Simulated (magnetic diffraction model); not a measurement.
## Which magnetic order? FeAg2Br4

Space group Cmce (no. 64), a = 14.8940 Å, b = 7.0150 Å, c = 6.9130 Å.

| site | atom | x | y | z |
| --- | --- | --- | --- | --- |
| 8d | Ag | 0.1446 | 1/2 | 0 |
| 8d | Br | 0.3485 | 1/2 | 0 |
| 8f | Br | 1/2 | 0.2653 | 0.7744 |
| 4a | Fe | 1/2 | 1/2 | 0 |

This is a made-up structure (elements placed in a structure type, unrelaxed), so the numbers test the method and describe no known phase.

Only Fe is taken to order (form factors of Fe2+); orders and moment sizes are assumed, and not adapted to the symmetry. Radiation: neutrons of λ = 1.909 Å, 5° to 45°; isotropic B of 0.13 Å² (Ag), 0.15 Å² (Br) and 0.17 Å² (Fe). Simulated constant-wavelength pattern: nuclear and magnetic terms add, the magnetic one as |2.695 fm × Σ f S⊥ exp(2πi Q·r) exp(−B s²)|², summed over all Q at one angle with the factor 1/(sin²θ cos θ). For collinear order S is the moment m, which repeats by lattice and centring translations R with the sign exp(−2πi k·R). Free-ion form factors, Sears's scattering lengths of 1992, no absorption; a label names one of the reflections at its angle. The strongest nuclear line in the range is 100, and lines under 0.2 are left out.

Above the ordering temperature:

```tsv
2θ (°)	index	I
14.73	(2 0 0)	100.0
23.56	(1 1 1)	67.8
29.71	(4 0 0)	0.4
31.58	(0 2 0)	42.8
31.69	(3 1 1)	20.3
32.06	(0 0 2)	43.1
35.01	(2 2 0)	19.2
35.45	(2 0 2)	17.5
35.53	(0 2 1)	1.0
36.66	(1 1 2)	4.7
38.66	(2 2 1)	1.7
42.56	(3 1 2)	3.5
43.91	(4 2 0)	63.2
43.99	(5 1 1)	30.3
44.27	(4 0 2)	60.4
```

Below it (cell unchanged):

```csv
2θ (°),I
14.73,104.5
23.56,97.3
29.71,1.3
31.58,47.0
31.69,29.5
32.06,46.5
35.01,24.6
35.45,21.8
35.53,1.0
36.66,4.7
38.66,1.7
42.56,3.5
43.91,65.2
43.99,32.8
44.27,62.0
```

**Question.** Find the propagation vector, then choose among these models:
A. collinear moments along [101], 3.07 μB on Fe; signs + at (1/2, 1/2, 0), + at (1/2, 0, 1/2)
B. collinear moments along [101], 3.07 μB on Fe; signs + at (1/2, 1/2, 0), − at (1/2, 0, 1/2)
C. collinear moments along [001], 3.07 μB on Fe; signs + at (1/2, 1/2, 0), + at (1/2, 0, 1/2)
D. collinear moments along [001], 3.07 μB on Fe; signs + at (1/2, 1/2, 0), − at (1/2, 0, 1/2)

No line moves, and magnetic intensity falls on nuclear lines such as the one at 23.56°, so the magnetic cell equals the chemical primitive cell: k = 0.

Magnetic intensity, observed (below minus above) and for each model:

| 2θ (°) | index | observed | A | B | C | D |
| --- | --- | --- | --- | --- | --- | --- |
| 14.73 | (2 0 0) | 4.5 | 4.5 | <0.2 | 25.3 | <0.2 |
| 15.87 | (0 0 1) | <0.2 | <0.2 | 17.7 | <0.2 | <0.2 |
| 17.30 | (1 1 0) | <0.2 | <0.2 | 30.3 | <0.2 | 35.6 |
| 21.72 | (2 0 1) | <0.2 | <0.2 | 11.2 | <0.2 | 9.8 |
| 23.56 | (1 1 1) | 29.4 | 29.4 | <0.2 | 19.1 | <0.2 |
| 27.25 | (3 1 0) | <0.2 | <0.2 | 5.6 | <0.2 | 12.3 |
| 31.69 | (3 1 1) | 9.2 | 9.2 | <0.2 | 12.5 | <0.2 |
| 36.66 | (1 1 2) | <0.2 | <0.2 | 9.3 | <0.2 | 2.6 |

Model A matches.

The absence at (0 0 1) is telling: the sublattices cancel there.

The structure used: k = (0 0 0), collinear moments along [101], 3.07 μB on Fe; signs + at (1/2, 1/2, 0), + at (1/2, 0, 1/2).

[Logs are printed without paths, hosts, clocks, repeated set-up lines and the standing remarks that a program may print on its own settings, such as how far it seeks lower states.]
